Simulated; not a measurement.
# The substitutional impurity Sb_Si in SiC (F-43m) at charge +1

Wanted: the geometry of Sb_Si at charge +1 in SiC (F-43m), and the states that it brings. We take a cell of 54 host atoms with 1 Si taken out and 1 Sb put in.

Method: plane-wave PAW DFT, r2SCAN, HSE06 and PBE0; relaxation and single points of a defect supercell at fixed charge in a uniform background.

Report form: the programs' logs are mostly left out.

In doubt: a hybrid run on one k-point (step 3), which bears on gaps, levels and energies.

### Step 1. The starting structure

The cell holds 54 atoms: 26 Si, 27 C and 1 Sb. Cell: a = 9.242 Å, b = 9.242 Å, c = 9.242 Å, α = 60.0°, β = 60.0°, γ = 60.0°. It derives from SiC (space group F-43m). Nearest the centre at fractional (0.333, 0.667, 0.667): Sb35 at 0.00 Å, C30 at 1.89 Å, C34 at 1.89 Å, C36 at 1.89 Å, C18 at 1.89 Å, Si25 at 3.08 Å, Si23 at 3.08 Å, Si13 at 3.08 Å. The cell carries charge +1.

As a file:

```xyz
54
Lattice="0.0000 6.5349 6.5349 6.5349 0.0000 6.5349 6.5349 6.5349 0.0000" Properties=species:S:1:pos:R:3 pbc="T T T"
Si    0.0000    0.0000    0.0000
C     1.0891    1.0891    1.0891
Si    2.1783    2.1783    0.0000
C     3.2674    3.2674    1.0891
Si    4.3566    4.3566    0.0000
C     5.4457    5.4457    1.0891
Si    2.1783    0.0000    2.1783
C     3.2674    1.0891    3.2674
Si    4.3566    2.1783    2.1783
C     5.4457    3.2674    3.2674
Si    6.5349    4.3566    2.1783
C     7.6240    5.4457    3.2674
Si    4.3566    0.0000    4.3566
C     5.4457    1.0891    5.4457
Si    6.5349    2.1783    4.3566
C     7.6240    3.2674    5.4457
Si    8.7132    4.3566    4.3566
C     9.8023    5.4457    5.4457
Si    0.0000    2.1783    2.1783
C     1.0891    3.2674    3.2674
Si    2.1783    4.3566    2.1783
C     3.2674    5.4457    3.2674
Si    4.3566    6.5349    2.1783
C     5.4457    7.6240    3.2674
Si    2.1783    2.1783    4.3566
C     3.2674    3.2674    5.4457
Si    4.3566    4.3566    4.3566
C     5.4457    5.4457    5.4457
Si    6.5349    6.5349    4.3566
C     7.6240    7.6240    5.4457
Si    4.3566    2.1783    6.5349
C     5.4457    3.2674    7.6240
Si    6.5349    4.3566    6.5349
C     7.6240    5.4457    7.6240
Sb    8.7132    6.5349    6.5349
C     9.8023    7.6240    7.6240
Si    0.0000    4.3566    4.3566
C     1.0891    5.4457    5.4457
Si    2.1783    6.5349    4.3566
C     3.2674    7.6240    5.4457
Si    4.3566    8.7132    4.3566
C     5.4457    9.8023    5.4457
Si    2.1783    4.3566    6.5349
C     3.2674    5.4457    7.6240
Si    4.3566    6.5349    6.5349
C     5.4457    7.6240    7.6240
Si    6.5349    8.7132    6.5349
C     7.6240    9.8023    7.6240
Si    4.3566    4.3566    8.7132
C     5.4457    5.4457    9.8023
Si    6.5349    6.5349    8.7132
C     7.6240    7.6240    9.8023
Si    8.7132    8.7132    8.7132
C     9.8023    9.8023    9.8023
```

The host's dielectric constants go in as inputs: 7.06 for the electrons alone, 10.43 with the ions, computed on the host (DFPT, PBEsol, on the r2SCAN cell), and a cell off the functional's own equilibrium shifts the ionic part.

The cell's shortest repeat is 9.2 Å.

### Step 2. Relaxation, r2SCAN

Each atom starts 0.05 Å or so off its site in a random direction: a symmetric start keeps its symmetry, and would miss off-centre moves and Jahn–Teller distortions. Forces are taken on a 2×2×2 shifted mesh. The cell holds 1 electron fewer than the neutral one, with a uniform background that keeps it neutral on the whole.

The input, qp1.relax/input.yaml:

```yaml
crystal:
  lattice:
    - [0.0, 2.17829624, 2.17829624]
    - [2.17829624, 0.0, 2.17829624]
    - [2.17829624, 2.17829624, 0.0]
  atoms:
    - { symbol: Si, position: [0.0, 0.0, 0.0] }
    - { symbol: C, position: [0.25, 0.25, 0.25] }
  supercell: [3, 3, 3]
  defects: [{ substitution: { at: 34, symbol: Sb } }]
total_charge: 1
basis:
  ecutwfc: 500
  xc_grid: 2
hamiltonian:
  xc: r2scan
  pseudopotentials: { kind: paw, paw: { folder: soft_1 } }
kpoints:
  mp_grid: { grid: [2, 2, 2], shift: [0.5, 0.5, 0.5] }
scf:
  occupations: { method: fixed }
  max_iter: 60
output:
  forces: true
  charged_corrections:
    epsilon: 7.06
    static_epsilon: 10.43
    defect_position: [0.333333, 0.666667, 0.666667]
relax:
  f_tol: 0.02
  max_steps: 60
  random_displacement: { amplitude: 0.05, seed: 6458 }
checkpoint:
  write: "../qp1.relax.run"
  compress: false
  write_wavefunctions: true
  write_every: 100000
```

Launch:

```bash
$ dft run input.yaml --threads 8 --pin off --max-ram 18841MiB --backend cpu --events-out ev --progress --plain --runs-dir out
```

The job ended after 60 s (8 threads of Arm Neoverse V2, shared host; peak memory 2.9 GiB; 7.7 min of CPU time).

Step by step:

| step | energy less that of the first step (eV) | largest force component (eV/Å) |
| --- | --- | --- |
| 1 | 0.0000 | 4.4220 |
| 2 | -2.8889 | 1.1419 |
| 3 | -3.3146 | 0.0312 |
| 4 | -3.3146 | 0.0310 |
| 5 | -3.3148 | 0.0220 |
| 6 | -3.3149 | 0.0077 |

The atoms that moved most (Å, from the sites as typed, ahead of the random displacement, the mean shift of all atoms taken out):

| atom | dx | dy | dz | length |
| --- | --- | --- | --- | --- |
| C36 | 0.093 | 0.093 | 0.093 | 0.161 |
| C18 | 0.092 | -0.092 | -0.092 | 0.159 |
| C30 | -0.092 | 0.092 | -0.092 | 0.159 |
| C34 | -0.092 | -0.092 | 0.092 | 0.159 |
| Si31 | 0.031 | 0.031 | -0.005 | 0.045 |
| Si23 | 0.031 | -0.005 | 0.031 | 0.045 |
| Si53 | -0.005 | 0.031 | 0.031 | 0.045 |
| Si29 | -0.031 | -0.006 | -0.031 | 0.044 |

The largest force component ends at 0.0077 eV/Å, within the tolerance of 0.02 eV/Å. The energy fell by 3.31 eV, counted from the randomly displaced start.

Neighbours of Sb35 at the end:

| atom | distance (Å) |
| --- | --- |
| C34 | 2.046 |
| C18 | 2.046 |
| C30 | 2.046 |
| C36 | 2.046 |
| Si31 | 3.124 |
| Si23 | 3.124 |
| Si53 | 3.124 |
| Si13 | 3.124 |
| Si25 | 3.124 |
| Si5 | 3.124 |
| Si47 | 3.124 |
| Si21 | 3.124 |
| Si51 | 3.124 |
| Si17 | 3.125 |
| Si29 | 3.125 |
| Si33 | 3.125 |

### Step 3. Relaxing the atoms, HSE06

A change of functional changes the forces, most of all where a carrier localises, so the structure is relaxed again under HSE06.

The sampling is now one point at (¼, ¼, ¼).

The input, qp1.hrelax/input.yaml:

```yaml
crystal:
  checkpoint: "../qp1.relax.run"
  host: checkpoint
total_charge: 1
basis:
  ecutwfc: 420
  xc_grid: 2
hamiltonian:
  xc: hse06
  pseudopotentials: { kind: paw, paw: { folder: soft_1 } }
kpoints:
  mp_grid: { grid: [1, 1, 1], shift: [0.25, 0.25, 0.25] }
scf:
  occupations: { method: fixed }
  max_iter: 60
output:
  forces: true
  charged_corrections:
    epsilon: 7.06
    static_epsilon: 10.43
    defect_position: [0.333333, 0.666667, 0.666667]
relax:
  f_tol: 0.03
  max_steps: 40
  escape_saddle: false
checkpoint:
  write: "../qp1.hrelax.run"
  compress: false
  write_wavefunctions: true
  write_every: 100000
```

Wall time 74 s (8 threads); peak memory 1.3 GiB.

Relaxation path:

| step | energy less that of the first step (eV) | largest force component (eV/Å) |
| --- | --- | --- |
| 1 | 0.0000 | 0.2204 |
| 2 | -0.0112 | 0.0795 |
| 3 | -0.0140 | 0.0226 |

The atoms that moved most (Å):

| atom | dx | dy | dz | length |
| --- | --- | --- | --- | --- |
| C36 | 0.008 | 0.008 | 0.008 | 0.014 |
| C18 | -0.012 | 0.005 | 0.005 | 0.014 |
| C30 | 0.005 | -0.012 | 0.005 | 0.014 |
| C34 | 0.005 | 0.005 | -0.012 | 0.014 |
| Sb35 | 0.006 | 0.006 | 0.006 | 0.011 |
| C24 | 0.005 | 0.002 | 0.005 | 0.007 |
| C54 | 0.002 | 0.005 | 0.005 | 0.007 |
| C32 | 0.005 | 0.005 | 0.002 | 0.007 |

The largest force component ends at 0.0226 eV/Å, within the tolerance of 0.03 eV/Å. The energy fell by 0.01 eV.

Neighbours of Sb35 at the end:

| atom | distance (Å) |
| --- | --- |
| C30 | 2.037 |
| C18 | 2.037 |
| C34 | 2.037 |
| C36 | 2.050 |
| Si31 | 3.118 |
| Si23 | 3.118 |
| Si53 | 3.118 |
| Si13 | 3.123 |
| Si25 | 3.123 |
| Si5 | 3.123 |
| Si47 | 3.123 |
| Si51 | 3.123 |
| Si21 | 3.123 |
| Si29 | 3.134 |
| Si17 | 3.134 |
| Si33 | 3.134 |

### Step 4. Levels and charges at this geometry

The relaxed structure is kept and the sampling changed to a 2×2×2 shifted mesh. This run also reports how far each state near the gap is spread.

The sampling is now a 2×2×2 shifted mesh.

The input, qp1.hyb/input.yaml:

```yaml
crystal:
  checkpoint: "../qp1.hrelax.run"
  host: checkpoint
total_charge: 1
basis:
  ecutwfc: 420
  xc_grid: 2
hamiltonian:
  xc: hse06
  pseudopotentials: { kind: paw, paw: { folder: soft_1 } }
kpoints:
  mp_grid: { grid: [2, 2, 2], shift: [0.5, 0.5, 0.5] }
scf:
  occupations: { method: fixed }
  max_iter: 60
output:
  forces: true
  charged_corrections:
    epsilon: 7.06
    static_epsilon: 10.43
    defect_position: [0.333333, 0.666667, 0.666667]
  eigenvalues: true
  eigenstates: { localisation: true }
  populations: true
checkpoint:
  read: "../qp1.hrelax.run"
  write: "../qp1.hyb.run"
  compress: false
  write_wavefunctions: false
  write_every: 100000
```

Wall time 79 s (8 threads); peak memory 4.7 GiB.

Under HSE06 at a 2×2×2 shifted mesh the largest force component on this structure is 0.16 eV/Å, so it isn't at rest in these settings.

States next to the filling edge at the first k-point, on the run's own zero (eigenstates.tsv). The participation number counts the atoms that a state is spread over, of 54; bands count from 0.

| spin | band | energy (eV) | occupation | participation | largest share on | share |
| --- | --- | --- | --- | --- | --- | --- |
| both | 107 | 8.357 | 2.00 | 37.6 | C12 | 0.06 |
| both | 108 | 8.502 | 2.00 | 41.6 | C38 | 0.04 |
| both | 109 | 8.579 | 2.00 | 42.0 | C10 | 0.04 |
| both | 110 | 8.579 | 2.00 | 42.0 | C10 | 0.04 |
| both | 111 | 9.134 | 2.00 | 40.8 | C2 | 0.03 |
| both | 112 | 9.134 | 2.00 | 40.8 | C40 | 0.03 |
| both | 113 | 12.575 | 0.00 | 49.5 | Sb35 | 0.04 |
| both | 114 | 12.640 | 0.00 | 49.9 | Sb35 | 0.03 |
| both | 115 | 12.640 | 0.00 | 49.9 | Sb35 | 0.03 |
| both | 116 | 13.333 | 0.00 | 49.7 | Sb35 | 0.04 |
| both | 117 | 13.406 | 0.00 | 50.1 | Sb35 | 0.03 |

Under HSE06 at the first k-point of a 2×2×2 shifted mesh, the highest filled state is spread over 41 of 54 atoms, and the lowest empty one, 3.44 eV above it, is spread over 49 of 54 atoms.

Valence electrons by atom (Löwdin), nearest atoms first, with the excess over far atoms of the same element, which can also hold differences between inequivalent host sites (the log counts sites from 0):

| atom | distance from the centre (Å) | electrons | excess |
| --- | --- | --- | --- |
| Sb35 | 0.01 | 13.407 | - |
| C34 | 2.03 | 4.969 | 0.018 |
| C30 | 2.03 | 4.969 | 0.018 |
| C18 | 2.03 | 4.969 | 0.018 |
| C36 | 2.06 | 4.963 | 0.012 |
| Si51 | 3.12 | 2.954 | 0.003 |
| Si47 | 3.12 | 2.954 | 0.003 |
| Si21 | 3.12 | 2.954 | 0.003 |

### Step 5. Single point, PBE0

PBE0 on the same structure is run to see how far the result rests on the functional.

qp1.hyb2/input.yaml, as its differences from qp1.hyb/input.yaml of step 4:

```diff
@@ -8,3 +8,3 @@
 hamiltonian:
-  xc: hse06
+  xc: pbe0
   pseudopotentials: { kind: paw, paw: { folder: soft_1 } }
@@ -22,7 +22,5 @@
   eigenvalues: true
-  eigenstates: { localisation: true }
-  populations: true
 checkpoint:
   read: "../qp1.hrelax.run"
-  write: "../qp1.hyb.run"
+  write: "../qp1.hyb2.run"
   compress: false
```

It took 79 s on 8 threads; peak memory 4.7 GiB.

Under PBE0 at a 2×2×2 shifted mesh the largest force component on this structure is 0.16 eV/Å, so it isn't at rest in these settings. Filled and empty levels lie 3.55 eV apart.

### Step 6. Results

```json
{
 "charge": "+1",
 "total moment": "none, the run has no spin polarisation",
 "energy gained in the first finished relaxation of this state as set up": "3.31 eV, from the randomly displaced start",
 "largest displacement from the ideal sites (HSE06)": "0.18 Å, counted against the far atoms",
 "neighbours of Sb35 (HSE06)": "C 2.04, C 2.04, C 2.04, C 2.05, Si 3.12, Si 3.12, Si 3.12, Si 3.12, Si 3.12, Si 3.12, Si 3.12, Si 3.12, Si 3.12, Si 3.13 Å",
 "move of Sb35 off its site": "0.01 Å",
 "highest filled state at the first k-point": "spread over 41 of 54 atoms",
 "lowest empty state at the first k-point": "3.44 eV above it, spread over 49 of 54 atoms"
}
```

At charge +1 the cell relaxes by 3.31 eV from its start (a figure that depends in part on that start) in its first finished relaxation; after the last one (HSE06) atoms stand up to 0.18 Å from the ideal sites; at the first k-point the highest filled state is spread over 41 of 54 atoms and the lowest empty one lies 3.44 eV above it. The energy fell by 3.315 eV from the randomly displaced start; against the sites as typed, C36 ends farthest off, by 0.16 Å, once the mean shift is taken out. Under HSE06, from the first step to the last the energy fell by 0.014 eV, and the largest move was 0.014 Å (C36). Under HSE06 at a 2×2×2 shifted mesh the largest force component on this structure is 0.16 eV/Å, so it isn't at rest in these settings. What this leaves open: spin–orbit coupling, which can matter with heavy atoms, is left out; the structures are those of HSE06; force components of up to 0.16 eV/Å remain in a run at the final settings.

[Logs are printed without paths, hosts, clocks, repeated set-up lines and the standing remarks that a program may print on its own settings, such as how far it seeks lower states.]

[Hosts, paths, dates, database ids (printed as entryN), source tags and the programs' standing remarks are cut or masked in the printed files.]

[A defect's name tells the site on which it was built; relaxed atoms can leave that site.]

[For some hosts the program warned that the k-mesh of the response run may be too coarse for force constants and the static dielectric constant; such warnings are not shown here.]
